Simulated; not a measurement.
# SiC/NbB2: a contact from a semiconductor to a metal, part 2 of 2

Aim: where the metal's Fermi level sits in the semiconductor's gap in SiC/NbB2, and what the stack passes. The semiconductor is SiC zinc blende(111), undoped, with its far face capped by hydrogen, and the metal is NbB2 AlB2(0001), in direct contact. After relaxation the nearest pair at the metal is B–Si at 2.89 Å, at a slant, too long for a bond. The common net has a side of 3.097 Å, which strains the semiconductor by +0.0 % and the metal by -0.4 %, against typed lattice constants near PBE's. The first steps treat the bulk crystals alone.

PBE DFT, plane waves, PAW files (the session's first sound run).

So far. Step 4 (Relaxing the interfaces): The largest force component on a free atom ends at 0.016 eV/Å. At one or more of this run's solves the program warned of density in the dipole ramp over its bound, where dipole, forces and levels can be off. Step 5 (The contact's transmission, atomic planes in the …): The semiconductor's channels close between -1.10 and +0.30 eV. In the worse lead the potential repeats within 18 meV, which the program lets pass.

### 6. The contact's transmission, atomic planes in the barrier 10, gap between the electrodes 15 Å

System of this step: SiC/NbB2. The cell holds 43 atoms: 12 C, 12 Si, 12 B, 6 Nb and 1 H. Its edges and angles: a = 3.097 Å, b = 3.097 Å, c = 64.285 Å, α = 90.0°, β = 90.0°, γ = 120.0°. Regions: left electrode, 14 atoms (7 C and 7 Si); barrier, 10 atoms (5 C and 5 Si); right electrode, 18 atoms (12 B and 6 Nb). Vacuum lies along c.

More semiconductor under the metal, by copies of a relaxed pair of planes.

input.yaml reads:

```yaml
crystal:
  lattice:
    - [3.097, 0.0, 0.0]
    - [-1.5485, 2.6820806755, 0.0]
    - [0.0, 0.0, 64.2848419935]
  atoms:
    - { symbol: C, position: [0.66666667, 0.33333333, 0.1260017097] }
    - { symbol: Si, position: [0.0, 0.0, 0.135834655] }
    - { symbol: C, position: [0.0, 0.0, 0.1653371479] }
    - { symbol: Si, position: [0.33333333, 0.66666667, 0.1751700932] }
    - { symbol: C, position: [0.33333333, 0.66666667, 0.2046725862] }
    - { symbol: Si, position: [0.66666667, 0.33333333, 0.2145055315] }
    - { symbol: C, position: [0.66666667, 0.33333333, 0.2440080244] }
    - { symbol: Si, position: [0.0, 0.0, 0.2538409697] }
[... 31 atom lines left out ...]
    - { symbol: B, position: [0.0, 0.0, 0.8651190303] }
    - { symbol: B, position: [0.33333333, 0.66666667, 0.8651190303] }
    - { symbol: Nb, position: [0.66666667, 0.33333333, 0.8911096336] }
    - { symbol: H, position: [0.66666667, 0.33333333, 0.1088903664] }
kpoints:
  mp_grid: { grid: [12, 12, 1] }
scf:
  occupations: { method: fermi_dirac, width: 0.1 }
  max_iter: 150
hamiltonian:
  xc: pbe
efield:
  axis: 3
  dipole_correction: true
output:
  transmission:
    kmesh: [18, 18]
    e_range: [-2.5, 2.5]
    de: 0.05
    leads: [[5, 7], [33, 36]]
  dos: { projected: true, e_range: [-6, 5], de: 0.05 }
  write_potential: true
  write_density: true
  volumetric_format: npy
```

Started as:

```console
> dft run input.yaml --threads 4 --pin off --max-ram 10240MiB --backend cpu --events-out ev --progress --plain --runs-dir out
```

Wall time 3.4 min (4 threads of Arm Neoverse V2, shared host); peak memory 2.9 GiB.

Numbers from this step:

```
free energy                      : -39855.8901 eV
Fermi energy                     : 9.823 eV
potential step in the lower lead : 10.3 meV
```

One spin. Transmission, zone mean against energy, zero at the Fermi level:

| energy (eV) | transmission, zone mean |
| --- | --- |
| -2.400 | 0.182 |
| -2.200 | 0.0867 |
| -2.000 | 0.0833 |
| -1.800 | 0.0745 |
| -1.600 | 0.0582 |
| -1.400 | 0.0376 |
| -1.200 | 0.00861 |
| -1.000 | 0 |
| -0.800 | 0 |
| -0.600 | 0 |
| -0.400 | 0 |
| -0.200 | 0 |
| 0.000 | 0 |
| 0.200 | 0 |
| 0.400 | 0 |
| 0.600 | 0.00295 |
| 0.800 | 0.00582 |
| 1.000 | 0.0137 |
| 1.200 | 0.0354 |
| 1.400 | 0.0906 |
| 1.600 | 0.126 |
| 1.800 | 0.135 |
| 2.000 | 0.0752 |
| 2.200 | 0.0908 |
| 2.400 | 0.100 |

One spin. The open channels, zone mean by energy, zero at the Fermi level:

| energy (eV) | lower lead | upper lead |
| --- | --- | --- |
| -2.400 | 1.37 | 0.528 |
| -2.200 | 1.13 | 0.343 |
| -2.000 | 0.824 | 0.231 |
| -1.800 | 0.620 | 0.225 |
| -1.600 | 0.435 | 0.25 |
| -1.400 | 0.287 | 0.509 |
| -1.200 | 0.102 | 0.602 |
| -1.000 | 0 | 0.756 |
| -0.800 | 0 | 0.830 |
| -0.600 | 0 | 1.03 |
| -0.400 | 0 | 1.02 |
| -0.200 | 0 | 1.27 |
| 0.000 | 0 | 1.33 |
| 0.200 | 0 | 1.55 |
| 0.400 | 0.0278 | 1.69 |
| 0.600 | 0.0648 | 1.81 |
| 0.800 | 0.120 | 1.98 |
| 1.000 | 0.176 | 2.03 |
| 1.200 | 0.213 | 2.00 |
| 1.400 | 0.306 | 1.81 |
| 1.600 | 0.343 | 1.76 |
| 1.800 | 0.361 | 1.73 |
| 2.000 | 0.472 | 1.56 |
| 2.200 | 0.565 | 1.69 |
| 2.400 | 0.602 | 1.94 |

Projected DOS an atom over height of the atomic layer and energy from the Fermi level. Layers: H C Si C Si C Si C Si C Si C Si C Si C Si C Si C Si C Si C Si B2 Nb B2 Nb B2 Nb B2 Nb B2 Nb B2 Nb; projections on atoms miss part of the total, and the computed bands can run out at the top of the range; a column is the mean of 3 neighbouring layers, the last of those left over.

Ten even steps from '_' (0.00 states/eV) to '@' (1.83 states/eV), each cell a mean:
```
....................::....
................::..::..::
....::..::..::......::::**
____..__..__....--::--::++
________________----**==**
________________----++::==
________________--::==::##
________________::::==::@@
________________..::--::##
________________::..--..%%
________________::..::..@@
____________________....@@
________________________==
..............::::______..
..::::::::::..::..__..__--
..--::--::--::::::......==
..--::--::--::--....::..--
..--::--::--::--::------::
..--::--::--::--::--==--::
..::..::::::::::::--==--..
......::..::..::..::::::..
::....::..::..::..::::::__
```
Columns: height of the atomic layer (Å) from 7.94 to 57.3 (not evenly spaced); rows upwards: energy from the Fermi level (eV) from -6 to 5.

The semiconductor's channels close between -1.15 and +0.30 eV. In the worse lead the potential repeats within 18 meV, which the program lets pass. At one or more of this run's solves the program warned of density in the dipole ramp over its bound, where dipole, forces and levels can be off.

### 7. The first cell with another functional, cutoff 500 eV

This step: r2SCAN DFT, plane waves, PAW files; ballistic transmission by layer matching between semi-infinite leads.

System of this step: SiC/NbB2. The cell holds 39 atoms: 10 C, 10 Si, 12 B, 6 Nb and 1 H. Its edges and angles: a = 3.097 Å, b = 3.097 Å, c = 59.208 Å, α = 90.0°, β = 90.0°, γ = 120.0°. Regions: left electrode, 14 atoms (7 C and 7 Si); barrier, 6 atoms (3 C and 3 Si); right electrode, 18 atoms (12 B and 6 Nb). Vacuum lies along c.

r2SCAN opens the gap somewhat, so the first cell is run again with it to see how the barriers share the change.

input.yaml reads:

```yaml
crystal:
  lattice:
    - [3.097, 0.0, 0.0]
    - [-1.5485, 2.6820806755, 0.0]
    - [0.0, 0.0, 59.2084469833]
  atoms:
    - { symbol: C, position: [0.66666667, 0.33333333, 0.1368048043] }
    - { symbol: Si, position: [0.0, 0.0, 0.1474808035] }
    - { symbol: C, position: [0.0, 0.0, 0.1795127718] }
    - { symbol: Si, position: [0.33333333, 0.66666667, 0.190188771] }
    - { symbol: C, position: [0.33333333, 0.66666667, 0.2222207393] }
    - { symbol: Si, position: [0.66666667, 0.33333333, 0.2328967385] }
    - { symbol: C, position: [0.66666667, 0.33333333, 0.2649287068] }
    - { symbol: Si, position: [0.0, 0.0, 0.2756047061] }
[... 27 atom lines left out ...]
    - { symbol: B, position: [0.33333333, 0.66666667, 0.8535546486] }
    - { symbol: B, position: [0.66666667, 0.33333333, 0.8535546486] }
    - { symbol: Nb, position: [0.0, 0.0, 0.8817736259] }
    - { symbol: H, position: [0.66666667, 0.33333333, 0.1182263741] }
kpoints:
  mp_grid: { grid: [12, 12, 1] }
scf:
  occupations: { method: fermi_dirac, width: 0.1 }
  max_iter: 150
hamiltonian:
  xc: r2scan
efield:
  axis: 3
  dipole_correction: true
output:
  transmission:
    kmesh: [18, 18]
    e_range: [-2.5, 2.5]
    de: 0.05
    leads: [[5, 7], [29, 32]]
  dos: { projected: true, e_range: [-6, 5], de: 0.05 }
  write_potential: true
  write_density: true
  volumetric_format: npy
```

It took 4.1 min on 4 threads; peak memory 3.8 GiB.

This step gave:

```
free energy                      : -38199.1892 eV
Fermi energy                     : 9.839 eV
potential step in the lower lead : 3.3 meV
potential step in the upper lead : 17.3 meV
```

One spin. Table of transmission, zone mean by energy, zero at the Fermi level:

| energy (eV) | transmission, zone mean |
| --- | --- |
| -2.50 | 0.160 |
| -2.35 | 0.0927 |
| -2.25 | 0.0858 |
| -2.10 | 0.0799 |
| -1.95 | 0.0752 |
| -1.80 | 0.0569 |
| -1.70 | 0.0445 |
| -1.55 | 0.0295 |
| -1.40 | 0.00673 |
| -1.30 | 0 |
| -1.15 | 0 |
| -1.00 | 0 |
| -0.90 | 0 |
| -0.75 | 0 |
| -0.60 | 0 |
| -0.45 | 0 |
| -0.35 | 0 |
| -0.20 | 0 |
| -0.05 | 0 |
| 0.00 | 0 |
| 0.05 | 0 |
| 0.20 | 0 |
| 0.35 | 0 |
| 0.45 | 0 |
| 0.60 | 0.00154 |
| 0.75 | 0.00311 |
| 0.90 | 0.00435 |
| 1.00 | 0.00803 |
| 1.15 | 0.0148 |
| 1.30 | 0.0322 |
| 1.40 | 0.0509 |
| 1.55 | 0.0893 |
| 1.70 | 0.122 |
| 1.80 | 0.102 |
| 1.85 | 0.119 |
| 1.95 | 0.103 |
| 2.10 | 0.0900 |
| 2.25 | 0.0717 |
| 2.35 | 0.0874 |
| 2.50 | 0.0925 |

One spin. Table of open channels, zone mean by energy, zero at the Fermi level:

| energy (eV) | lower lead | upper lead |
| --- | --- | --- |
| -2.50 | 1.21 | 0.528 |
| -2.35 | 0.972 | 0.380 |
| -2.25 | 0.898 | 0.269 |
| -2.10 | 0.676 | 0.231 |
| -1.95 | 0.583 | 0.188 |
| -1.80 | 0.435 | 0.225 |
| -1.70 | 0.306 | 0.25 |
| -1.55 | 0.213 | 0.417 |
| -1.40 | 0.120 | 0.491 |
| -1.30 | 0 | 0.528 |
| -1.15 | 0 | 0.701 |
| -1.00 | 0 | 0.830 |
| -0.90 | 0 | 0.830 |
| -0.75 | 0 | 0.904 |
| -0.60 | 0 | 1.03 |
| -0.45 | 0 | 0.997 |
| -0.35 | 0 | 1.03 |
| -0.20 | 0 | 1.27 |
| -0.05 | 0 | 1.37 |
| 0.00 | 0 | 1.33 |
| 0.05 | 0 | 1.38 |
| 0.20 | 0 | 1.47 |
| 0.35 | 0 | 1.57 |
| 0.45 | 0.00926 | 1.70 |
| 0.60 | 0.0278 | 1.79 |
| 0.75 | 0.0648 | 2.00 |
| 0.90 | 0.102 | 2.00 |
| 1.00 | 0.120 | 2.00 |
| 1.15 | 0.139 | 2.13 |
| 1.30 | 0.176 | 1.95 |
| 1.40 | 0.213 | 1.77 |
| 1.55 | 0.306 | 1.81 |
| 1.70 | 0.306 | 1.77 |
| 1.80 | 0.343 | 1.77 |
| 1.95 | 0.343 | 1.80 |
| 2.10 | 0.435 | 1.71 |
| 2.25 | 0.472 | 1.63 |
| 2.35 | 0.528 | 1.92 |
| 2.50 | 0.602 | 1.97 |

Projected DOS an atom over height of the atomic layer and energy from the Fermi level. Layers: H C Si C Si C Si C Si C Si C Si C Si C Si C Si C Si B2 Nb B2 Nb B2 Nb B2 Nb B2 Nb B2 Nb; projections on atoms miss part of the total, and the computed bands can run out at the top of the range; a column is the mean of 3 neighbouring layers, the last of those left over.

Values in states/eV, 22 rows by 11 columns, each cell a mean:
```
0.26 0.27 0.33 0.28 0.33 0.28 0.35 0.35 0.43 0.34 0.33
0.25 0.29 0.33 0.28 0.32 0.24 0.29 0.29 0.32 0.27 0.40
0.19 0.20 0.28 0.23 0.29 0.22 0.31 0.35 0.48 0.36 0.81
0.15 0.14 0.14 0.13 0.14 0.13 0.17 0.57 0.70 0.43 0.84
0.07 0.13 0.17 0.13 0.17 0.11 0.20 0.61 1.10 0.67 0.92
0.04 0.09 0.09 0.08 0.10 0.09 0.14 0.57 1.01 0.60 0.74
0.02 0.06 0.08 0.07 0.07 0.07 0.15 0.47 0.63 0.41 0.90
0.01 0.04 0.05 0.03 0.05 0.04 0.09 0.34 0.77 0.48 0.97
0.00 0.01 0.02 0.03 0.02 0.02 0.10 0.31 0.75 0.41 0.73
0.00 0.00 0.00 0.00 0.00 0.02 0.20 0.33 0.55 0.36 0.71
0.00 0.00 0.00 0.00 0.00 0.02 0.22 0.30 0.46 0.30 0.73
0.00 0.00 0.00 0.00 0.00 0.00 0.02 0.14 0.32 0.20 0.70
0.05 0.04 0.02 0.04 0.02 0.03 0.03 0.16 0.19 0.12 0.56
0.15 0.21 0.16 0.27 0.15 0.23 0.14 0.31 0.16 0.08 0.12
0.22 0.42 0.29 0.43 0.28 0.40 0.29 0.44 0.19 0.12 0.35
0.31 0.62 0.41 0.58 0.42 0.57 0.31 0.35 0.28 0.16 0.44
0.32 0.61 0.40 0.59 0.42 0.60 0.33 0.30 0.37 0.25 0.51
0.33 0.60 0.45 0.57 0.44 0.58 0.40 0.35 0.51 0.38 0.48
0.31 0.63 0.50 0.61 0.49 0.62 0.45 0.60 0.73 0.57 0.56
0.31 0.57 0.42 0.52 0.43 0.53 0.43 0.52 0.80 0.73 0.62
0.31 0.39 0.32 0.41 0.35 0.40 0.37 0.46 0.66 0.57 0.44
0.36 0.33 0.33 0.38 0.31 0.38 0.35 0.33 0.44 0.41 0.36
```
Columns: height of the atomic layer (Å) from 7.94 to 50.5 (not evenly spaced); rows upwards: energy from the Fermi level (eV) from -6 to 5.

The semiconductor's channels close between -1.35 and +0.45 eV. In the worse lead the potential repeats within 17 meV, which the program lets pass. At one or more of this run's solves the program warned of density in the dipole ramp over its bound, where dipole, forces and levels can be off.

### 8. A check of the settings

This step: PBE DFT, plane waves, PAW files; ballistic transmission by layer matching between semi-infinite leads; changed: scf.mixing = {"algorithm": "broyden", "beta": 1.0, "ndim": 1, "preconditioner": "none"}.

This run repeats an earlier one, its twin (the mis run, 6 atomic planes between the electrodes), with four settings changed (scf.mixing.algorithm, scf.mixing.beta, scf.mixing.ndim, scf.mixing.preconditioner; files written aside). The setting was drawn as a possible misstep, on purpose. Where the input is shown as a difference, that is against the step before, not the twin.

Edit input.yaml of step 7 so:

```diff
@@ -50,4 +50,5 @@
   max_iter: 150
+  mixing: { algorithm: broyden, beta: 1.0, ndim: 1, preconditioner: none }
 hamiltonian:
-  xc: r2scan
+  xc: pbe
 efield:
```

Run time: 10 min. Hardware: 4 threads; peak memory 2.1 GiB.

Residual by cycle:

cycle, log10 residual and a bar from the least value:
```
        1        1.2 
        2        5.5 ########################
        3        5.7 #########################
        4        6.4 #############################
        5        6.6 ##############################
        6        6.6 ##############################
        7        6.5 ##############################
        8        6.5 #############################
        9        6.6 ##############################
```

The run was cut off at its time limit.

After 9 cycles the residual stands at 3.8e6.

The fault put into the input: mixing far too strong (scf.mixing).

### 9. Results

| Quantity | Value |
| --- | --- |
| valence edge of the semiconductor lead against the Fermi level, 6 planes | -1.10 eV |
| conduction edge of the semiconductor lead against the Fermi level, 6 planes | +0.30 eV |
| valence edge of the semiconductor lead against the Fermi level, 10 planes | -1.15 eV |
| conduction edge of the semiconductor lead against the Fermi level, 10 planes | +0.30 eV |
| valence edge of the semiconductor lead against the Fermi level, r2SCAN | -1.35 eV |
| conduction edge of the semiconductor lead against the Fermi level, r2SCAN | +0.45 eV |

The metal's Fermi level lies in the gap of the semiconductor, 0.30 eV under the first conduction channel and 1.10 eV over the last valence one, as read in the lead, away from the contact; bands can bend on the way there. The edges are read from the typed mesh and energy grid, to 0.05 eV at best. Adding 4 atomic planes to the layer under the metal moves the conduction edge by +0.00 eV, about one grid step or less. r2SCAN moves the edges to -1.35 and +0.45 eV, 1.80 eV apart on the grid against 1.40 eV. The semiconductor is undoped and only a few nanometres thick, with its far face capped by hydrogen. A semilocal functional narrows gaps, and the two barriers add up to the gap, so their sum is too small. No spin-orbit coupling, phonons, disorder or image charges enter; the interfaces are ordered, one cell wide and lattice-matched by strain. Semilocal gaps are too small, which can bring a band edge of the barrier nearer to the Fermi level than it is.

[Logs are printed without paths, hosts, clocks, repeated set-up lines and the standing remarks that a program may print on its own settings, such as how far it seeks lower states.]

[Hosts, paths, dates, database ids (printed as entryN), source tags and the programs' standing remarks are cut or masked in the printed files.]
